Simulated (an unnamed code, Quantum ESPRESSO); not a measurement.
# STM maps of 1T-HgClI, 1 layer, part 2 of 5

What would a tunnelling microscope show on 1T-HgClI, 1 layer at either bias?

Quantum ESPRESSO 7.5; plane-wave DFT, PBE, GBRV ultrasoft pseudopotentials; geometry and cross-check by the unnamed code with PAW datasets.

So far. Step 2 (Relaxation with the unnamed code): The relaxation lowers the energy by 955 meV an atom.

## 3. SCF with pw.x

The faces differ, yet the run goes without a dipole correction: the window maps sit close to the surface, but its vacuum levels are no clean work functions.

Level of this step: plane-wave DFT, PBE, GBRV ultrasoft pseudopotentials (Quantum ESPRESSO 7.5).

Contents of scf.in:

```
&control
  prefix = 'scf'
  outdir = './out'
  pseudo_dir = './pseudo'
  calculation = 'scf'
  tprnfor = .true.
/
&system
  ibrav = 0
  nat = 3
  ntyp = 3
  ecutwfc = 40
  ecutrho = 200
  occupations = 'smearing'
  smearing = 'gaussian'
  degauss = 0.01
/
&electrons
  conv_thr = 1e-07
  mixing_beta = 0.4
  electron_maxstep = 120
  mixing_mode = 'local-TF'
/
ATOMIC_SPECIES
  I   126.9045  i_pbe_v1.uspp.F.UPF
  Hg  200.5920  hg_pbe_v1.uspp.F.UPF
  Cl  35.4500  cl_pbe_v1.4.uspp.F.UPF
CELL_PARAMETERS angstrom
  3.45081399997980 0.00000000000000 0.00000000000000
  -1.72540699998990 2.98849258771750 0.00000000000000
  0.00000000000000 0.00000000000000 18.90561011980000
ATOMIC_POSITIONS crystal
  I   0.666666666667 0.333333333333 0.392020661578
  Hg  -0.000000000000 0.000000000000 0.514536238009
  Cl  0.333333333333 0.666666666667 0.610140552813
K_POINTS automatic
  12 12 1 0 0 0
```

On the command line:

```
$ OMP_NUM_THREADS=1 mpirun -n 4 pw.x -nk 4 -in scf.in > scf.out
```

The log of the run:

```text
Program PWSCF v.7.5 starts
[citation notice left out]

     Parallel version (MPI & OpenMP), running on       4 processor cores
     Number of MPI processes:                 4
     Threads/MPI process:                     1

     MPI processes distributed on     1 nodes
[...]
Current dimensions of program PWSCF are:
     Max number of different atomic species (ntypx) = 10
     Max number of k-points (npk) =  40000
     Max angular momentum in pseudopotentials (lmaxx) =  4
     Message from routine setup:
     using ibrav=0 with symmetry is DISCOURAGED, use correct ibrav instead

     K-points division:     npool     =       4
     Subspace diagonalization in iterative solution of the eigenvalue problem:
     a serial algorithm will be used

     G-vector sticks info
     --------------------
     sticks:   dense  smooth     PW     G-vecs:    dense   smooth      PW
     Sum         583     475    151                62951    44945    7537

     Using Slab Decomposition

     bravais-lattice index     =            0
     lattice parameter (alat)  =       6.5211  a.u.
     unit-cell volume          =    1315.7126 (a.u.)^3
     number of atoms/cell      =            3
     number of atomic types    =            3
     number of electrons       =        26.00
     number of Kohn-Sham states=           17
     kinetic-energy cutoff     =      40.0000  Ry
     charge density cutoff     =     200.0000  Ry
     scf convergence threshold =      1.0E-07
     mixing beta               =       0.4000
     number of iterations used =            8  local-TF  mixing
     Exchange-correlation=  SLA  PW   PBX  PBC
                           (   1   4   3   4   0   0   0)

     celldm(1)=   6.521093  celldm(2)=   0.000000  celldm(3)=   0.000000
     celldm(4)=   0.000000  celldm(5)=   0.000000  celldm(6)=   0.000000

     crystal axes: (cart. coord. in units of alat)
               a(1) = (   1.000000   0.000000   0.000000 )
               a(2) = (  -0.500000   0.866025   0.000000 )
               a(3) = (   0.000000   0.000000   5.478594 )

     reciprocal axes: (cart. coord. in units 2 pi/alat)
               b(1) = (  1.000000  0.577350 -0.000000 )
               b(2) = (  0.000000  1.154701  0.000000 )
               b(3) = (  0.000000 -0.000000  0.182529 )

     PseudoPot. # 1 for I  read from file:
     ./pseudo/i_pbe_v1.uspp.F.UPF
     Pseudo is Ultrasoft + core correction, Zval =  7.0
     Generated by new atomic code, or converted to UPF format
     Using radial grid of  893 points,  6 beta functions with:
                l(1) =   0
                l(2) =   0
                l(3) =   1
                l(4) =   1
                l(5) =   2
                l(6) =   2
     Q(r) pseudized with  8 coefficients,  rinner =    1.500   1.500   1.500
                                                       1.500   1.500

     PseudoPot. # 2 for Hg read from file:
     ./pseudo/hg_pbe_v1.uspp.F.UPF
     Pseudo is Ultrasoft + core correction, Zval = 12.0
     Generated by new atomic code, or converted to UPF format
     Using radial grid of  985 points,  6 beta functions with:
                l(1) =   0
                l(2) =   0
                l(3) =   1
                l(4) =   1
                l(5) =   2
                l(6) =   2
     Q(r) pseudized with  8 coefficients,  rinner =    2.000   2.000   2.000
                                                       2.000   2.000

     PseudoPot. # 3 for Cl read from file:
     ./pseudo/cl_pbe_v1.4.uspp.F.UPF
     Pseudo is Ultrasoft + core correction, Zval =  7.0
     Generated by new atomic code, or converted to UPF format
     Using radial grid of  909 points,  6 beta functions with:
                l(1) =   0
                l(2) =   0
                l(3) =   1
                l(4) =   1
                l(5) =   2
                l(6) =   2
     Q(r) pseudized with  8 coefficients,  rinner =    1.300   1.300   1.300
                                                       1.300   1.300

     atomic species   valence    mass     pseudopotential
     I                 7.00   126.90450     I ( 1.00)
     Hg               12.00   200.59200     Hg( 1.00)
     Cl                7.00    35.45000     Cl( 1.00)

      6 Sym. Ops. (no inversion) found

   Cartesian axes

     site n.     atom                  positions (alat units)
         1        I      tau(   1) = (   0.5000000   0.2886751   2.1477222  )
         2        Hg     tau(   2) = (   0.0000000   0.0000000   2.8189353  )
         3        Cl     tau(   3) = (  -0.0000000   0.5773503   3.3427126  )

     number of k points=    19  Gaussian smearing, width (Ry)=  0.0100
                       cart. coord. in units 2pi/alat
        k(    1) = (   0.0000000   0.0000000   0.0000000), wk =   0.0138889
        k(    2) = (   0.0000000   0.0962250   0.0000000), wk =   0.0833333
        k(    3) = (   0.0000000   0.1924501   0.0000000), wk =   0.0833333
        k(    4) = (   0.0000000   0.2886751   0.0000000), wk =   0.0833333
        k(    5) = (   0.0000000   0.3849002   0.0000000), wk =   0.0833333
        k(    6) = (   0.0000000   0.4811252   0.0000000), wk =   0.0833333
        k(    7) = (   0.0000000  -0.5773503   0.0000000), wk =   0.0416667
        k(    8) = (   0.0833333   0.1443376   0.0000000), wk =   0.0833333
        k(    9) = (   0.0833333   0.2405626   0.0000000), wk =   0.1666667
        k(   10) = (   0.0833333   0.3367877   0.0000000), wk =   0.1666667
[...]
k(   19) = (   0.3333333   0.5773503   0.0000000), wk =   0.0277778

     Dense  grid:    62951 G-vectors     FFT dimensions: (  30,  30, 162)

     Smooth grid:    44945 G-vectors     FFT dimensions: (  27,  27, 144)

     Check: negative core charge=   -0.000002

     Initial potential from superposition of free atoms

     starting charge      25.9998, renormalised to      26.0000

     negative rho (up, down):  1.542E-02 0.000E+00
     Starting wfcs are   17 randomized atomic wfcs

     Self-consistent Calculation

     iteration #  1     ecut=    40.00 Ry     beta= 0.40
     Davidson diagonalization with overlap
     ethr =  1.00E-02,  avg # of iterations =  6.1

     Threshold (ethr) on eigenvalues was too large:
     Diagonalizing with lowered threshold

     Davidson diagonalization with overlap
     ethr =  8.23E-04,  avg # of iterations =  1.2

     negative rho (up, down):  1.643E-02 0.000E+00

     total energy              =    -206.71988571 Ry
     estimated scf accuracy    <       0.21222539 Ry

     iteration #  2     ecut=    40.00 Ry     beta= 0.40
[...]
negative rho (up, down):  1.933E-02 0.000E+00

[...]
total energy              =    -206.68479374 Ry
     estimated scf accuracy    <       0.10649014 Ry

     iteration #  3     ecut=    40.00 Ry     beta= 0.40
[...]
negative rho (up, down):  1.963E-02 0.000E+00

[...]
total energy              =    -206.69905175 Ry
     estimated scf accuracy    <       0.01724264 Ry

     iteration #  4     ecut=    40.00 Ry     beta= 0.40
[...]
negative rho (up, down):  2.123E-02 0.000E+00

[...]
total energy              =    -206.69769988 Ry
     estimated scf accuracy    <       0.00754206 Ry

     iteration #  5     ecut=    40.00 Ry     beta= 0.40
[...]
negative rho (up, down):  2.119E-02 0.000E+00

[...]
total energy              =    -206.69813761 Ry
     estimated scf accuracy    <       0.00103633 Ry

     iteration #  6     ecut=    40.00 Ry     beta= 0.40
[...]
negative rho (up, down):  2.070E-02 0.000E+00

[...]
total energy              =    -206.69825885 Ry
     estimated scf accuracy    <       0.00104904 Ry

     iteration #  7     ecut=    40.00 Ry     beta= 0.40
[...]
negative rho (up, down):  1.864E-02 0.000E+00

[...]
total energy              =    -206.69810700 Ry
     estimated scf accuracy    <       0.00040878 Ry

     iteration #  8     ecut=    40.00 Ry     beta= 0.40
[...]
negative rho (up, down):  1.788E-02 0.000E+00

[...]
total energy              =    -206.69816469 Ry
     estimated scf accuracy    <       0.00015464 Ry

     iteration #  9     ecut=    40.00 Ry     beta= 0.40
[...]
negative rho (up, down):  1.589E-02 0.000E+00

[...]
total energy              =    -206.69811498 Ry
     estimated scf accuracy    <       0.00010356 Ry

     iteration # 10     ecut=    40.00 Ry     beta= 0.40
[...]
negative rho (up, down):  1.568E-02 0.000E+00

[...]
total energy              =    -206.69812358 Ry
     estimated scf accuracy    <       0.00000682 Ry

     iteration # 11     ecut=    40.00 Ry     beta= 0.40
[...]
negative rho (up, down):  1.544E-02 0.000E+00

[...]
total energy              =    -206.69812328 Ry
     estimated scf accuracy    <       0.00000590 Ry

     iteration # 12     ecut=    40.00 Ry     beta= 0.40
[...]
negative rho (up, down):  1.525E-02 0.000E+00

[...]
total energy              =    -206.69812392 Ry
     estimated scf accuracy    <       0.00000094 Ry

     iteration # 13     ecut=    40.00 Ry     beta= 0.40
[...]
negative rho (up, down):  1.521E-02 0.000E+00

[...]
total energy              =    -206.69812392 Ry
     estimated scf accuracy    <       0.00000036 Ry

     iteration # 14     ecut=    40.00 Ry     beta= 0.40
[...]
negative rho (up, down):  1.521E-02 0.000E+00

[...]
End of self-consistent calculation

          k = 0.0000 0.0000 0.0000 (  5711 PWs)   bands (ev):

   -15.9225 -14.3149  -7.9886  -7.3492  -7.3492  -6.8730  -6.8730  -6.4084
    -4.0864  -1.8593  -1.8593   0.0423   0.6388   0.6388   3.9555   4.6301
     5.5874

          k = 0.0000 0.0962 0.0000 (  5689 PWs)   bands (ev):

   -15.8831 -14.2351  -7.9017  -7.3802  -7.3074  -6.9221  -6.8849  -6.3757
    -3.9880  -2.1281  -1.8973  -0.1755   0.3830   0.5017   4.0881   4.7634
     5.6900

          k = 0.0000 0.1925 0.0000 (  5659 PWs)   bands (ev):

   -15.7738 -14.0030  -7.7130  -7.4066  -7.2020  -7.0360  -6.9041  -6.2974
    -3.7552  -2.6685  -2.0034  -1.3936   0.1634   0.5230   4.4160   5.1254
     5.8556

          k = 0.0000 0.2887 0.0000 (  5625 PWs)   bands (ev):

   -15.6194 -13.6448  -7.6950  -7.2498  -7.1546  -7.1253  -6.8517  -6.1415
    -3.6978  -3.1298  -2.5700  -2.1553  -0.2325   0.6268   4.5966   5.3180
     5.8002

          k = 0.0000 0.3849 0.0000 (  5596 PWs)   bands (ev):

   -15.4586 -13.2203  -7.7585  -7.3908  -7.1423  -7.0464  -6.6898  -5.7893
    -4.2836  -3.7899  -2.5097  -2.3192  -0.5709   0.5160   3.6293   5.5904
     5.7732

          k = 0.0000 0.4811 0.0000 (  5602 PWs)   bands (ev):

   -15.3361 -12.8456  -7.8195  -7.5719  -7.1759  -7.0157  -6.5380  -5.4165
    -5.0312  -3.9117  -2.4495  -2.2418  -0.7894   0.1747   2.8842   5.2336
     5.7499

[...]
the Fermi energy is     0.1561 ev

!    total energy              =    -206.69812398 Ry
     estimated scf accuracy    <       0.00000004 Ry
     smearing contrib. (-TS)   =      -0.00153550 Ry
     internal energy E=F+TS    =    -206.69658848 Ry

     The total energy is F=E-TS. E is the sum of the following terms:
     one-electron contribution =    -697.22454606 Ry
     hartree contribution      =     359.86356850 Ry
     xc contribution           =     -97.00405837 Ry
     ewald contribution        =     227.66844745 Ry

     convergence has been achieved in  14 iterations

     negative rho (up, down):  1.521E-02 0.000E+00

     Forces acting on atoms (cartesian axes, Ry/au):

     atom    1 type  1   force =     0.00000000    0.00000000   -0.00177741
     atom    2 type  2   force =     0.00000000   -0.00000000    0.00007628
     atom    3 type  3   force =     0.00000000    0.00000000    0.00170113

     Total force =     0.002461     Total SCF correction =     0.000233

[...]
=------------------------------------------------------------------------------=
   JOB DONE.
=------------------------------------------------------------------------------=
```

This step gave:

- free energy: -2812.2712 eV
- energy at zero smearing: -2812.2608 eV
- Fermi energy: 0.1561 eV

## 4. Electrostatic potential

The electrostatic potential (plot_num = 11) is written and averaged over planes.

Contents of pot.in:

```
&inputpp
  prefix = 'scf'
  outdir = './out'
  filplot = 'pot.dat'
  plot_num = 11
/
```

On the command line:

```
$ OMP_NUM_THREADS=1 mpirun -n 4 pp.x -in pot.in > pot.out
```

The log of the run:

```text
[banner, memory and clock lines left out]
Program POST-PROC v.7.5 starts

          URL

     ./out/scf.save/

     IMPORTANT: XC functional enforced from input :
     Exchange-correlation= PBE
                           (   1   4   3   4   0   0   0)
     Any further DFT definition will be discarded
     Please, verify this is what you really want

     Check: negative core charge=   -0.000002

     negative rho (up, down):  1.521E-02 0.000E+00

     Calling punch_plot, plot_num =  11
     Writing data to file  pot.dat
     Message from routine chdens:
     namelist plot not found or invalid, exiting
```

Numbers from this step:

- slope of the potential above: -0.1012 eV/Å
- upper vacuum line continued to the top atoms, over the Fermi level: 5.601 eV
- slope of the potential below: -0.1014 eV/Å
- lower vacuum line continued to the bottom atoms, over the Fermi level: 4.104 eV

Electrostatic potential energy of an electron; zero at the Fermi level. Potential energy, planar mean against z:

| z (Å) | potential energy, planar mean (eV) |
| --- | --- |
| 0.0 | 4.85 |
| 0.5 | 4.80 |
| 1.0 | 4.75 |
| 1.5 | 4.70 |
| 2.0 | 4.65 |
| 2.5 | 4.60 |
| 3.0 | 4.55 |
| 3.5 | 4.50 |
| 4.0 | 4.45 |
| 4.5 | 4.38 |
| 5.0 | 4.29 |
| 5.5 | 4.05 |
| 6.0 | 3.13 |
| 6.5 | -1.00 |
| 7.0 | -13.5 |
| 7.5 | -19.0 |
| 8.0 | -9.13 |
| 8.5 | -0.466 |
| 9.0 | -3.91 |
| 9.5 | -9.92 |
| 10.0 | -9.53 |
| 10.5 | -3.45 |
| 11.0 | -3.44 |
| 11.5 | -12.1 |
| 12.0 | -3.14 |
| 12.5 | 3.85 |
| 13.0 | 5.15 |
| 13.5 | 5.34 |
| 14.0 | 5.34 |
| 14.5 | 5.30 |
| 15.0 | 5.25 |
| 15.5 | 5.20 |
| 16.0 | 5.15 |
| 16.5 | 5.10 |
| 17.0 | 5.05 |
| 17.5 | 5.00 |
| 18.0 | 4.95 |
| 18.5 | 4.90 |

The vacuum slopes by 101 meV/Å, alike on both sides: the field of the images of an uncorrected polar slab, so these levels are no clean work functions.

## 5. Non-self-consistent run on a denser mesh

An energy window needs more k-points and empty bands than the ground state, and tightly converged tails in the vacuum.

nscf.in is the input of step 3 with these lines changed:

```diff
@@ -1,7 +1,6 @@
 &control
-  prefix = 'scf'
+  prefix = 'nscf'
   outdir = './out'
   pseudo_dir = './pseudo'
-  calculation = 'scf'
-  tprnfor = .true.
+  calculation = 'nscf'
 /
@@ -16,5 +15,6 @@
   degauss = 0.01
+  nbnd = 20
 /
 &electrons
-  conv_thr = 1e-07
+  conv_thr = 1e-09
   mixing_beta = 0.4
@@ -22,2 +22,3 @@
   mixing_mode = 'local-TF'
+  diago_full_acc = .true.
 /
@@ -36,2 +37,2 @@
 K_POINTS automatic
-  12 12 1 0 0 0
+  24 24 1 0 0 0
```

On the command line:

```
$ cp -r out/scf.save out/nscf.save
$ cp out/scf.xml out/nscf.xml
$ OMP_NUM_THREADS=1 mpirun -n 4 pw.x -nk 1 -in nscf.in > nscf.out
```

The log of the run:

```text
[banner, memory and clock lines left out]
Program PWSCF v.7.5 starts
[citation notice left out]

[...]
Message from routine setup:
[...]
bravais-lattice index     =            0
     lattice parameter (alat)  =       6.5211  a.u.
     unit-cell volume          =    1315.7126 (a.u.)^3
     number of atoms/cell      =            3
     number of atomic types    =            3
     number of electrons       =        26.00
     number of Kohn-Sham states=           20
     kinetic-energy cutoff     =      40.0000  Ry
     charge density cutoff     =     200.0000  Ry
     Exchange-correlation=  SLA  PW   PBX  PBC
                           (   1   4   3   4   0   0   0)

[...]
PseudoPot. # 1 for I  read from file:
     ./pseudo/i_pbe_v1.uspp.F.UPF
     Pseudo is Ultrasoft + core correction, Zval =  7.0
     Generated by new atomic code, or converted to UPF format
     Using radial grid of  893 points,  6 beta functions with:
                l(1) =   0
                l(2) =   0
                l(3) =   1
                l(4) =   1
                l(5) =   2
                l(6) =   2
     Q(r) pseudized with  8 coefficients,  rinner =    1.500   1.500   1.500
                                                       1.500   1.500

     PseudoPot. # 2 for Hg read from file:
     ./pseudo/hg_pbe_v1.uspp.F.UPF
     Pseudo is Ultrasoft + core correction, Zval = 12.0
     Generated by new atomic code, or converted to UPF format
     Using radial grid of  985 points,  6 beta functions with:
                l(1) =   0
                l(2) =   0
                l(3) =   1
                l(4) =   1
                l(5) =   2
                l(6) =   2
     Q(r) pseudized with  8 coefficients,  rinner =    2.000   2.000   2.000
                                                       2.000   2.000

     PseudoPot. # 3 for Cl read from file:
     ./pseudo/cl_pbe_v1.4.uspp.F.UPF
     Pseudo is Ultrasoft + core correction, Zval =  7.0
     Generated by new atomic code, or converted to UPF format
     Using radial grid of  909 points,  6 beta functions with:
                l(1) =   0
                l(2) =   0
                l(3) =   1
                l(4) =   1
                l(5) =   2
                l(6) =   2
     Q(r) pseudized with  8 coefficients,  rinner =    1.300   1.300   1.300
                                                       1.300   1.300

     atomic species   valence    mass     pseudopotential
     I                 7.00   126.90450     I ( 1.00)
     Hg               12.00   200.59200     Hg( 1.00)
     Cl                7.00    35.45000     Cl( 1.00)

      6 Sym. Ops. (no inversion) found

[...]
number of k points=    61  Gaussian smearing, width (Ry)=  0.0100
[...]
Dense  grid:    62951 G-vectors     FFT dimensions: (  30,  30, 162)

     Smooth grid:    44945 G-vectors     FFT dimensions: (  27,  27, 144)

     Check: negative core charge=   -0.000002

     The potential is recalculated from file :
     ./out/nscf.save/charge-density

     negative rho (up, down):  1.521E-02 0.000E+00
     Starting wfcs are   17 randomized atomic wfcs +    3 random wfcs

     Band Structure Calculation
     Davidson diagonalization with overlap

     ethr =  3.85E-12,  avg # of iterations = 72.0

     End of band structure calculation

          k = 0.0000 0.0000 0.0000 (  5711 PWs)   bands (ev):

   -15.9237 -14.3164  -7.9907  -7.3512  -7.3512  -6.8751  -6.8751  -6.4102
    -4.0878  -1.8605  -1.8605   0.0409   0.6373   0.6373   3.9529   4.6300
     5.5860   5.7175   6.7704   7.6727

          k = 0.0000 0.0481 0.0000 (  5685 PWs)   bands (ev):

   -15.9137 -14.2963  -7.9682  -7.3597  -7.3405  -6.8882  -6.8783  -6.4013
    -4.0623  -1.9341  -1.8702   0.0339   0.5174   0.6016   3.9878   4.6644
     5.6182   5.7721   6.8259   7.7594

[...]
the Fermi energy is     0.1533 ev
     (compare with:     0.1561 eV, computed in scf)

[...]
```

This step gave:

* Fermi energy: 0.1533 eV

(Continued in part 3 of 5.)

[Logs are printed without paths, hosts, clocks, repeated set-up lines and the standing remarks that a program may print on its own settings, such as how far it seeks lower states.]

[Hosts, paths, dates, database ids (printed as entryN), source tags and the programs' standing remarks are cut or masked in the printed files.]

[Maps of the electrostatic potential energy from the unnamed code leave out the sawtooth potential of an applied field or a dipole correction, so their vacuum need not be flat; planar profiles and work functions include it.]
